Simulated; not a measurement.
# Phonons of ZrAlGe in the AlB2 type

Question: is the lattice of ZrAlGe in the AlB2 type stable, and if so, what are its coupling constant and resistivity?

Method: DFT PBE, scalar-relativistic, plane waves, PAW; PAW set soft_1.

The structure was built from a prototype and need not be the compound's stable phase.

## 1. The structure

The structure is hexagonal, space group P-6m2 (No. 187). The conventional cell has a = 4.095 Å, b = 4.095 Å, c = 4.300 Å, α = 90.00°, β = 90.00°, γ = 120.00°. Zr has 6 Al at 3.20 Å and 6 Ge at 3.20 Å nearest. Nearest to Al lie 3 Ge at 2.36 Å and 6 Zr at 3.20 Å. Nearest to Ge lie 3 Al at 2.36 Å and 6 Zr at 3.20 Å. Farther neighbours are not listed.

Coordinates:

```cif
data_structure
_symmetry_space_group_name_H-M 'P-6m2'
_symmetry_Int_Tables_number 187
_cell_length_a 4.0952
_cell_length_b 4.0952
_cell_length_c 4.3000
_cell_angle_alpha 90.000
_cell_angle_beta 90.000
_cell_angle_gamma 120.000
_cell_volume 62.45
loop_
_atom_site_label
_atom_site_type_symbol
_atom_site_symmetry_multiplicity
_atom_site_Wyckoff_symbol
_atom_site_fract_x
_atom_site_fract_y
_atom_site_fract_z
_atom_site_occupancy
Zr1 Zr 1 a 0.00000 0.00000 0.00000 1
Al1 Al 1 d 0.33333 0.66667 0.50000 1
Ge1 Ge 1 f 0.66667 0.33333 0.50000 1
```

## 2. Relaxation

The structure is brought to rest under this functional.

File input.yaml:

```yaml
crystal:
  lattice:
    - [4.09521, 0.0, 0.0]
    - [-2.0476, 3.54655, 0.0]
    - [0.0, 0.0, 4.29997]
  atoms:
    - { symbol: Zr, position: [0.0, 0.0, 0.0] }
    - { symbol: Al, position: [0.33333333, 0.66666667, 0.5] }
    - { symbol: Ge, position: [0.66666667, 0.33333333, 0.5] }
kpoints:
  mp_grid: { grid: [9, 9, 8] }
hamiltonian:
  xc: pbe
  pseudopotentials: { kind: paw, paw: { folder: soft_1 } }
scf:
  occupations: { method: gaussian, width: 0.1 }
output:
  forces: true
  stress: true
  eigenvalues: true
relax:
  adjacent_minimum: "off"
  f_tol: 0.005
  max_steps: 80
  cell: { stress_tol: 0.05 }
```

Launch:

```console
> dft run input.yaml --threads 4 --pin off --max-ram 12288MiB --backend cpu --events-out ev --progress --plain --runs-dir out
```

Numbers of over 12 decimals in the logs are rounded to 6 here.

The log of the run:

```text
Engine: dft, x86_64-unknown-linux-gnu
Pseudopotentials: kind: paw
Pseudopotential: Zr, paw, valence charge 12, recommended cutoff 420 eV (normal), soft_1/Zr.paw
Pseudopotential: Al, paw, valence charge 3, recommended cutoff 420 eV (normal), soft_1/Al.paw
Pseudopotential: Ge, paw, valence charge 14, recommended cutoff 420 eV (normal), soft_1/Ge.paw
Functional definition: PBE
  parameter kappa = 0.804
  parameter beta = 0.066725
  exchange = pbe_x(kappa = kappa, mu = beta*pi^2/3)
  correlation = pbe_c(beta = beta)
Crystal: 3 atoms, lattice volume = 62.452 Å³
Basis set: ecut = 420 eV, 1203 PW (Γ), exchange–correlation on 60×60×60 points (8 copies of the dense FFT grid, shifted against one another)
Bands: 19, of which v1, the nominal top of the filled ones, is band 15 counted from 1 (14 counted from 0)
Symmetry: 12 space group operations
Space group: P-6m2 (ITA 187), of the structure as read, at distance tolerance 4.0e-5 Å
k-points: 60 of 648 (time reversal used)
Non-local potential: Zr, projectors of the file, l = 0: 3, l = 1: 2, l = 2: 2, l = 3: 1
Non-local potential: Al, projectors of the file, l = 0: 2, l = 1: 2, l = 2: 1
Non-local potential: Ge, projectors of the file, l = 0: 2, l = 1: 2, l = 2: 3, l = 3: 1
PAW form: soft (Blöchl's): semilocal exchange-correlation on the pseudo side does not see the compensation charge
PAW one-centre angular grid: Zr, 590 points (default); XC on 64 Gauss nodes
PAW one-centre angular grid: Al, 110 points (default); XC on 64 Gauss nodes
PAW one-centre angular grid: Ge, 590 points (default); XC on 64 Gauss nodes
Initial density: superposition of atomic densities (chi_scale 0.1, normalization cell, long waves kept (reshape's long-wave potential 0.00 eV rms))
Initial wavefunctions: pseudopotential atomic-orbital guess
Functional: x = pbe(κ = 0.804, μ = 0.219515), c = pbe(β = 0.066725)
SCF iter   1: F=—  HF=-9016.819295 eV  |F-HF|=—  |Δ(HF+E_count)|=         —  Δρ=3.24e-2  dr2=7.16e-1  ethr=3.10e-3  ⟨swp⟩=5.5  Hψ=5436  notcnv=0
preconditioner: auto → Kerker (q_TF=auto, 2.401 Å⁻¹)  [metal: Δε(μ)=0.024 eV  Ē_g=5.880 eV  σ=0.100 eV  W_gap=0.14  n_scr=20 (ndim 8)  ℏωp=15.6 eV  f_vac=0.000  D(μ)=2.75/eV (n_scr^D=20)]
SCF iter   2: F=—  HF=-9016.645578 eV  |F-HF|=—  |Δ(HF+E_count)|=   1.74e-1  Δρ=1.81e-2  dr2=1.80e-1  ethr=2.47e-3  ⟨swp⟩=2.0  Hψ=2508  notcnv=0  defer=9
SCF iter   3: F=—  HF=-9016.603724 eV  |F-HF|=—  |Δ(HF+E_count)|=   4.19e-2  Δρ=7.29e-3  dr2=3.24e-2  ethr=6.22e-4  ⟨swp⟩=2.0  Hψ=2007  notcnv=0  defer=9
SCF iter   4: F=—  HF=-9016.595004 eV  |F-HF|=—  |Δ(HF+E_count)|=   8.72e-3  Δρ=1.72e-3  dr2=1.80e-3  ethr=1.12e-4  ⟨swp⟩=2.0  Hψ=2010  notcnv=0  defer=9
SCF iter   5: F=—  HF=-9016.594846 eV  |F-HF|=—  |Δ(HF+E_count)|=   1.58e-4  Δρ=3.83e-4  dr2=1.18e-4  ethr=6.20e-6  ⟨swp⟩=2.0  Hψ=1394  notcnv=0  defer=9
SCF iter   6: F=—  HF=-9016.594813 eV  |F-HF|=—  |Δ(HF+E_count)|=   3.30e-5  Δρ=9.98e-5  dr2=9.59e-6  ethr=4.05e-7  ⟨swp⟩=2.0  Hψ=1765  notcnv=0  defer=9
SCF iter   7: F=—  HF=-9016.594825 eV  |F-HF|=—  |Δ(HF+E_count)|=   1.18e-5  Δρ=3.22e-5  dr2=1.21e-6  ethr=3.31e-8  ⟨swp⟩=2.0  Hψ=1769  notcnv=0  defer=9
SCF iter   8: F=-9016.594825 eV  HF=-9016.594825 eV  |F-HF|=6.02e-8  |Δ(HF+E_count)|=   2.79e-7  Δρ=8.53e-6  dr2=8.09e-8  ethr=3.45e-10  ⟨swp⟩=3.4  Hψ=4694  notcnv=0
SCF 1 converged in 8 iterations: F = -9016.594825 eV  dr2 = 8.09e-8
  greatest PAW one-centre occupation: 0.998 electrons in one spin orbital (limit 2), on the Ge atom at site 2 (counted from 0), in its partial waves of l = 2
relax step   1: F+E_penalty+E_count = -9016.59482465 eV  Δ(F+E_penalty+E_count) = +0.000e0 eV  max|allowed force component| = 2.497e-17 eV/Å  Δτ_max = 0.0000 Å  P = -5.617 GPa  Ω = 62.452 Å³  (8 SCF iters, dr2 threshold 1.00e-7 eV, accepted)
Crystal: 3 atoms, lattice volume = 59.592 Å³
Basis set: ecut = 420 eV, 1177 PW (Γ), exchange–correlation on 60×60×60 points (8 copies of the dense FFT grid, shifted against one another)
Initial density: handed on by an earlier stage of this run
Initial wavefunctions: those handed on with the density
iter 1 solved again at ethr=5.70e-5 eV; its pass at ethr=3.10e-3 eV (dr2=1.65e-2 eV) is discarded
SCF iter   1: F=—  HF=-9016.883600 eV  |F-HF|=—  |Δ(HF+E_count)|=         —  Δρ=3.75e-3  dr2=1.69e-2  ethr=5.70e-5  ⟨swp⟩=1.0  Hψ=6539  notcnv=0
preconditioner: auto → Kerker (q_TF=auto, 2.420 Å⁻¹)  [metal: Δε(μ)=0.020 eV  Ē_g=6.173 eV  σ=0.100 eV  W_gap=0.11  n_scr=20 (ndim 8)  ℏωp=16.0 eV  f_vac=0.000  D(μ)=2.75/eV (n_scr^D=20)]
SCF iter   2: F=—  HF=-9016.880401 eV  |F-HF|=—  |Δ(HF+E_count)|=   3.20e-3  Δρ=2.00e-3  dr2=4.22e-3  ethr=5.70e-5  ⟨swp⟩=1.9  Hψ=1224  notcnv=0
SCF iter   3: F=—  HF=-9016.879213 eV  |F-HF|=—  |Δ(HF+E_count)|=   1.19e-3  Δρ=6.02e-4  dr2=4.05e-4  ethr=1.45e-5  ⟨swp⟩=2.9  Hψ=1788  notcnv=0
SCF iter   4: F=—  HF=-9016.879056 eV  |F-HF|=—  |Δ(HF+E_count)|=   1.57e-4  Δρ=2.20e-4  dr2=5.41e-5  ethr=1.40e-6  ⟨swp⟩=2.0  Hψ=1747  notcnv=0
SCF iter   5: F=—  HF=-9016.879037 eV  |F-HF|=—  |Δ(HF+E_count)|=   1.91e-5  Δρ=8.27e-5  dr2=6.37e-6  ethr=1.86e-7  ⟨swp⟩=2.0  Hψ=1728  notcnv=0
SCF iter   6: F=-9016.879035 eV  HF=-9016.879035 eV  |F-HF|=5.02e-8  |Δ(HF+E_count)|=   1.69e-6  Δρ=1.66e-5  dr2=1.90e-7  ethr=1.03e-9  ⟨swp⟩=3.3  Hψ=4958  notcnv=0
SCF 2 converged in 6 iterations: F = -9016.879035 eV  dr2 = 1.90e-7
relax step   2: F+E_penalty+E_count = -9016.87903477 eV  Δ(F+E_penalty+E_count) = -2.842e-1 eV  max|allowed force component| = 1.262e-17 eV/Å  Δτ_max = 0.0000 Å  P = -3.605 GPa  Ω = 59.592 Å³  energy of the carried Pulay correction = +4.410e-4 eV  (6 SCF iters, dr2 threshold 3.00e-7 eV, accepted)
Crystal: 3 atoms, lattice volume = 57.188 Å³
Basis set: ecut = 420 eV, 1141 PW (Γ), exchange–correlation on 60×60×60 points (8 copies of the dense FFT grid, shifted against one another)
iter 1 solved again at ethr=6.57e-5 eV; its pass at ethr=3.10e-3 eV (dr2=1.91e-2 eV) is discarded
SCF iter   1: F=—  HF=-9017.097764 eV  |F-HF|=—  |Δ(HF+E_count)|=         —  Δρ=4.05e-3  dr2=1.96e-2  ethr=6.57e-5  ⟨swp⟩=1.0  Hψ=6583  notcnv=0
preconditioner: auto → Kerker (q_TF=auto, 2.436 Å⁻¹)  [metal: Δε(μ)=0.005 eV  Ē_g=6.350 eV  σ=0.100 eV  W_gap=0.03  n_scr=20 (ndim 8)  ℏωp=16.3 eV  f_vac=0.000  D(μ)=3.00/eV (n_scr^D=26)]
SCF iter   2: F=—  HF=-9017.094041 eV  |F-HF|=—  |Δ(HF+E_count)|=   3.72e-3  Δρ=2.20e-3  dr2=5.32e-3  ethr=6.57e-5  ⟨swp⟩=1.8  Hψ=1213  notcnv=0
SCF iter   3: F=—  HF=-9017.092561 eV  |F-HF|=—  |Δ(HF+E_count)|=   1.48e-3  Δρ=7.21e-4  dr2=5.26e-4  ethr=1.83e-5  ⟨swp⟩=2.1  Hψ=1748  notcnv=0
SCF iter   4: F=—  HF=-9017.092292 eV  |F-HF|=—  |Δ(HF+E_count)|=   2.69e-4  Δρ=2.65e-4  dr2=7.70e-5  ethr=1.81e-6  ⟨swp⟩=2.0  Hψ=1764  notcnv=0
SCF iter   5: F=—  HF=-9017.092277 eV  |F-HF|=—  |Δ(HF+E_count)|=   1.41e-5  Δρ=9.21e-5  dr2=6.87e-6  ethr=2.65e-7  ⟨swp⟩=2.2  Hψ=1750  notcnv=0
SCF iter   6: F=-9017.092276 eV  HF=-9017.092276 eV  |F-HF|=6.53e-9  |Δ(HF+E_count)|=   1.74e-6  Δρ=1.63e-5  dr2=1.55e-7  ethr=1.03e-9  ⟨swp⟩=3.7  Hψ=5140  notcnv=0
SCF 3 converged in 6 iterations: F = -9017.092276 eV  dr2 = 1.55e-7
relax step   3: F+E_penalty+E_count = -9017.09227572 eV  Δ(F+E_penalty+E_count) = -2.132e-1 eV  max|allowed force component| = 8.327e-17 eV/Å  Δτ_max = 0.0000 Å  P = -1.544 GPa  Ω = 57.188 Å³  energy of the carried Pulay correction = +8.298e-4 eV  (6 SCF iters, dr2 threshold 3.00e-7 eV, accepted)
[...]
relax step   4: F+E_penalty+E_count = -9017.21751326 eV  Δ(F+E_penalty+E_count) = -1.252e-1 eV  max|allowed force component| = 1.118e-17 eV/Å  Δτ_max = 0.0000 Å  P = -0.104 GPa  Ω = 55.521 Å³  energy of the carried Pulay correction = +1.113e-3 eV  (6 SCF iters, dr2 threshold 3.00e-7 eV, accepted)
[...]
relax step   5: F+E_penalty+E_count = -9017.23324186 eV  Δ(F+E_penalty+E_count) = -1.573e-2 eV  max|allowed force component| = 2.352e-17 eV/Å  Δτ_max = 0.0000 Å  P = +0.304 GPa  Ω = 54.991 Å³  energy of the carried Pulay correction = +1.207e-3 eV  (6 SCF iters, dr2 threshold 3.00e-7 eV, accepted)
[...]
relax step   6: F+E_penalty+E_count = -9017.23345087 eV  Δ(F+E_penalty+E_count) = -2.090e-4 eV  max|allowed force component| = 3.739e-17 eV/Å  Δτ_max = 0.0000 Å  P = -0.101 GPa  Ω = 55.185 Å³  energy of the carried Pulay correction = +1.176e-3 eV  (6 SCF iters, dr2 threshold 3.00e-7 eV, accepted)
[...]
relax step   7: F+E_penalty+E_count = -9017.23347823 eV  Δ(F+E_penalty+E_count) = -2.736e-5 eV  max|allowed force component| = 2.429e-17 eV/Å  Δτ_max = 0.0000 Å  P = +0.001 GPa  Ω = 55.131 Å³  energy of the carried Pulay correction = +1.185e-3 eV  (6 SCF iters, dr2 threshold 3.46e-8 eV, accepted)
Basis set: ecut = 420 eV, 1049 PW (Γ), exchange–correlation on 60×60×48 points (8 copies of the dense FFT grid, shifted against one another)
Initial wavefunctions: pseudopotential atomic-orbital guess (no wavefunctions were taken with the density)
iter 1 solved again at ethr=8.07e-8 eV; its pass at ethr=3.10e-3 eV (dr2=2.34e-5 eV) is discarded
SCF iter   1: F=—  HF=-9017.233279 eV  |F-HF|=—  |Δ(HF+E_count)|=         —  Δρ=8.33e-5  dr2=2.24e-7  ethr=8.07e-8  ⟨swp⟩=3.1  Hψ=8623  notcnv=0
preconditioner: auto → none  [metal: Δε(μ)=0.006 eV  Ē_g=6.477 eV  σ=0.100 eV  W_gap=0.03  n_scr=8 (ndim 8)  ℏωp=16.6 eV  f_vac=0.000  D(μ)=2.63/eV (n_scr^D=20)]
SCF iter   2: F=—  HF=-9017.233336 eV  |F-HF|=—  |Δ(HF+E_count)|=   5.64e-5  Δρ=4.31e-5  dr2=9.20e-8  ethr=7.72e-10  ⟨swp⟩=2.0  Hψ=1800  notcnv=0
SCF iter   3: F=—  HF=-9017.233338 eV  |F-HF|=—  |Δ(HF+E_count)|=   1.66e-6  Δρ=1.22e-5  dr2=8.48e-9  ethr=3.17e-10  ⟨swp⟩=2.0  Hψ=1755  notcnv=0
SCF iter   4: F=—  HF=-9017.233338 eV  |F-HF|=—  |Δ(HF+E_count)|=   1.47e-7  Δρ=1.36e-6  dr2=1.81e-10  ethr=2.92e-11  ⟨swp⟩=2.0  Hψ=1784  notcnv=0
iter 5 did not close the SCF: its close was put off for the readings that it lacked (scf_convergence_deferred on its scf_iter line)
SCF iter   5: F=-9017.233338 eV  HF=-9017.233338 eV  |F-HF|=1.64e-11  |Δ(HF+E_count)|=   1.41e-9  Δρ=2.10e-7  dr2=7.79e-12  ethr=1.00e-12  ⟨swp⟩=2.1  Hψ=1686  notcnv=0
SCF iter   6: F=-9017.233338 eV  HF=-9017.233338 eV  |F-HF|=0.00e0  |Δ(HF+E_count)|=  1.82e-11  Δρ=2.53e-8  dr2=2.88e-13  ethr=1.00e-12  ⟨swp⟩=3.6  Hψ=4456  notcnv=0
SCF 8 converged in 6 iterations: F = -9017.233338 eV  dr2 = 2.88e-13
relax step   8: F+E_penalty+E_count = -9017.23333771 eV  Δ(F+E_penalty+E_count) = +1.405e-4 eV  max|allowed force component| = 2.486e-17 eV/Å  Δτ_max = 0.0000 Å  P = +0.001 GPa  Ω = 55.131 Å³  stress off target by 2.03e-2 GPa  SCF on the basis re-selected at this cell (its energy is not comparable with the rows above)  (6 SCF iters)
basis re-selected at this cell: Δ(F+E_penalty+E_count) = +1.405e-4 eV, ΔP = -0.000 GPa vs the last step (what re-selecting the basis moved, of the pressure what is left beyond the Pulay correction that the steps carried, after the strain that the cell walked since its last selection, with what the two solves' SCF thresholds leave and, on support functions, any second-order correction that the steps lacked; it is no measure of the basis error at this ecutwfc). The dense FFT grid was sized anew with the basis: this SCF ran on 30×30×24 points, the steps before it on 30×30×30, so part of this shift can come from that change (see relax.cell in the input reference). [rest of the remark cut]
SCF converged after 6 iterations
Free energy (F): -9017.233338 eV
Harris-Foulkes:  -9017.233338 eV  (|F-HF|=0.00e0)
Internal energy: -9017.220201 eV  (E = F + TS)
E sigma→0 (E₀):  -9017.226769 eV
Entropy (-TS):   -0.013137 eV (-4.379 meV/atom)
Fermi energy:    12.680658 eV
--- Per-component energies (eV) ---
  E_band       = -198.077526
  E_kinetic    = 433.546817
  E_local      = -2834.663796  (includes V_loc(G=0)·N_el)
  E_nonlocal   = 303.457445
  E_hartree    = 1284.578574
  E_xc         = -265.289157
  E_vxc        = -278.863067  (∫ρ·V_xc dr)
  E_paw        = -5447.582757  (= ΣΔE_a)
  E_vpaw       = -390.712064  (= ΣTr[D̂ρ^β])
  E_aug_tail   = -0.000013  (compensation charges beyond the density's cutoff)
  E_ewald      = -2491.267313
  E_smearing   = -0.013137  (= −TS)
  E_closure    = -0.000000  (closes the sum)
  Σ components = -9017.233338   (vs F -9017.233338, Δ=0.00e0)
--- Forces (eV/Å), atoms counted from 1 ---
  atom   1  Zr     0.00000000     0.00000000     0.00000000
  atom   2  Al    -0.00000000     0.00000000    -0.00000000
  atom   3  Ge     0.00000000    -0.00000000     0.00000000
  max |Σ_I F_I| component: 4.63e-18 eV/Å
--- Stress (GPa, compression-positive) ---
        0.011053       0.000000       0.000000
        0.000000       0.011053      -0.000000
        0.000000      -0.000000      -0.020265
  P = ⅓ Tr σ = 0.0006 GPa (0.006 kbar)
--- Band table (eV; the first three rows and the last of 60) ---
  k-point 0: bands = [... 11 lower, 9.1134, 10.7052, 11.4594, 12.5262, 13.9078, 13.9078, 13.9305, 13.9305]
  k-point 1: bands = [... 11 lower, 9.2644, 10.0154, 11.6345, 12.6182, 12.6182, 12.6938, 15.2323, 15.2323]
  k-point 2: bands = [... 11 lower, 9.6927, 9.6927, 11.6588, 11.6588, 12.2618, 13.4607, 14.5225, 14.5225]
  k-point 59: bands = [... 11 lower, 8.5608, 8.8870, 9.8474, 13.1074, 13.6956, 14.9774, 15.2678, 15.3391]
--- Relaxed structure (7 steps of the walk, 7 accepted, 1 SCFs on fresh bases) ---
  F+E_penalty+E_count = -9017.23333771 eV   max|allowed force component| = 2.486e-17 eV/Å   (the final SCF, on the basis selected at the relaxed cell)
  cell:  # Å, volume = 55.1307 Å³
    - [4.228351, -2.9806063995612757e-6, 0.0]
    - [-2.114173, 3.661861, 0.0]
    - [0.0, 0.0, 3.560580]
  atoms:
    - { symbol: Zr, position: [0, 0, 0.0] }
    - { symbol: Al, position: [0.333333, 0.666667, 0.500000] }
    - { symbol: Ge, position: [0.666667, 0.333333, 0.500000] }
```

Run time: 11 s. Hardware: 4 threads of AMD EPYC 7R13 (Zen 3), shared host; peak memory 0.49 GiB.

Step by step:

```tsv
step	energy less that of the first step (eV)	largest force component (eV/Å)	pressure (GPa)	volume (Å³)
1	0.0000	0.0000	-5.62	62.45
2	-0.2842	0.0000	-3.61	59.59
3	-0.4975	0.0000	-1.54	57.19
4	-0.6227	0.0000	-0.10	55.52
5	-0.6384	0.0000	0.30	54.99
6	-0.6386	0.0000	-0.10	55.19
7	-0.6387	0.0000	0.00	55.13
8*	-0.6385	0.0000	0.00	55.13
```

Relaxation steps marked * repeat the geometry before them on a plane-wave basis chosen anew for their cell, so energy and pressure can jump there.

The run keeps the 12 symmetry operations that it works with, so distortions that break them were not tested.

```tsv
cell as run	before	after	change
a (Å)	4.095	4.228	+3.3 %
b (Å)	4.095	4.228	+3.3 %
c (Å)	4.300	3.561	-17.2 %
volume (Å³/atom)	20.82	18.38	-11.7 %
```

The relaxed structure:

```
Zr Al Ge
1.0
     4.22835    0.00000    0.00000
    -2.11417    3.66186    0.00000
     0.00000    0.00000    3.56058
Zr Al Ge
1 1 1
Direct
  0.00000 0.00000 0.00000
  0.33333 0.66667 0.50000
  0.66667 0.33333 0.50000
```

Numbers from this step:

```yaml
pressure: 6.14e-4 GPa
volume_per_atom: 18.38 Å³/atom
metallic_on_mesh: yes
gap_on_the_k_mesh: 0 eV
```

The largest force is now zero by symmetry and the largest stress component 0.020 GPa.

## 3. Relaxing cell and atoms

The cell moved far, so the relaxation is started again from the new cell to confirm it.

input.yaml, the sections that differ from step 2:

```yaml
crystal:
  lattice:
    - [4.2283513643, -2.9806e-06, 0.0]
    - [-2.1141731009, 3.6618611879, 0.0]
    - [0.0, 0.0, 3.5605797623]
  atoms:
    - { symbol: Zr, position: [0.0, 0.0, 0.0] }
    - { symbol: Al, position: [0.3333333333, 0.6666666667, 0.5] }
    - { symbol: Ge, position: [0.6666666667, 0.3333333333, 0.5] }
# kpoints, hamiltonian, scf, output, relax: as in step 2
```

The log of the run:

```text
[the first part of the log is left out]
  E_vxc        = -278.863067  (∫ρ·V_xc dr)
  E_paw        = -5447.582754  (= ΣΔE_a)
  E_vpaw       = -390.712059  (= ΣTr[D̂ρ^β])
  E_aug_tail   = -0.000013  (compensation charges beyond the density's cutoff)
  E_ewald      = -2491.267313
  E_smearing   = -0.013137  (= −TS)
  E_closure    = -0.000000  (closes the sum)
  Σ components = -9017.233338   (vs F -9017.233338, Δ=0.00e0)
[...]
--- Stress (GPa, compression-positive) ---
        0.011053       0.000000       0.000000
        0.000000       0.011053       0.000000
        0.000000       0.000000      -0.020264
  P = ⅓ Tr σ = 0.0006 GPa (0.006 kbar)
--- Band table (eV; the first three rows and the last of 60) ---
[...]
--- Relaxed structure (1 steps of the walk, 1 accepted, 1 SCFs on fresh bases) ---
[...]
cell:  # Å, volume = 55.1307 Å³
    - [4.228351, -2.98058538208536e-6, 0.0]
    - [-2.114173, 3.661861, 0.0]
    - [0.0, 0.0, 3.5605797623]
  atoms:
    - { symbol: Zr, position: [0.0, 0.0, 0.0] }
    - { symbol: Al, position: [0.333333, 0.666667, 0.5] }
    - { symbol: Ge, position: [0.666667, 0.333333, 0.5] }
```

The job ended after 2.7 s (4 threads; peak memory 0.47 GiB).

Little changed from the start: no atom moved by 0.005 Å and no cell edge by 0.1 %.

The largest force is now zero by symmetry and the largest stress component 0.020 GPa.

## 4. Tight relaxation

No force is left; the cell is relaxed once more with another smearing and tight thresholds.

Edit input.yaml of step 3 so:

```diff
@@ -15,3 +15,3 @@
 scf:
-  occupations: { method: gaussian, width: 0.1 }
+  occupations: { method: methfessel_paxton, width: 0.2 }
 output:
@@ -22,4 +22,4 @@
   adjacent_minimum: "off"
-  f_tol: 0.005
-  max_steps: 80
-  cell: { stress_tol: 0.05 }
+  f_tol: 0.001
+  max_steps: 60
+  cell: { stress_tol: 0.01 }
```

The log of the run:

```text
[the first part of the log is left out]
  E_vxc        = -278.876962  (∫ρ·V_xc dr)
  E_paw        = -5447.621438  (= ΣΔE_a)
  E_vpaw       = -390.776623  (= ΣTr[D̂ρ^β])
  E_aug_tail   = -0.000013  (compensation charges beyond the density's cutoff)
  E_ewald      = -2491.796614
  E_smearing   = -0.004078  (= −TS)
  E_closure    = -0.000000  (closes the sum)
  Σ components = -9017.228134   (vs F -9017.228134, Δ=0.00e0)
[...]
--- Stress (GPa, compression-positive) ---
       -0.000763       0.000000      -0.000000
        0.000000      -0.000763      -0.000000
       -0.000000      -0.000000       0.001856
  P = ⅓ Tr σ = 0.0001 GPa (0.001 kbar)
--- Band table (eV; the first three rows and the last of 60) ---
[...]
--- Relaxed structure (3 steps of the walk, 3 accepted, 1 SCFs on fresh bases) ---
[...]
cell:  # Å, volume = 55.0960 Å³
    - [4.226728, -2.979440861193781e-6, 0]
    - [-2.113361, 3.660455, 0]
    - [0, 0, 3.561071]
  atoms:
    - { symbol: Zr, position: [0, 0, 0] }
    - { symbol: Al, position: [0.333333, 0.666667, 0.500000] }
    - { symbol: Ge, position: [0.666667, 0.333333, 0.500000] }
```

The job ended after 4.2 s (4 threads; peak memory 0.47 GiB; 15 s of CPU time).

Little changed from the start: no atom moved by 0.005 Å and no cell edge by 0.1 %.

Numbers from this step:

| Property | Result |
| --- | --- |
| pressure | 1.10e-4 GPa |
| volume per atom | 18.37 Å³/atom |

The largest force is now zero by symmetry and the largest stress component 0.0019 GPa, small enough for phonons.

(Continued in part 2 of 3.)

[Logs are printed without paths, hosts, clocks, repeated set-up lines and the standing remarks that a program may print on its own settings, such as how far it seeks lower states.]

[Hosts, paths, dates, database ids (printed as entryN), source tags and the programs' standing remarks are cut or masked in the printed files.]
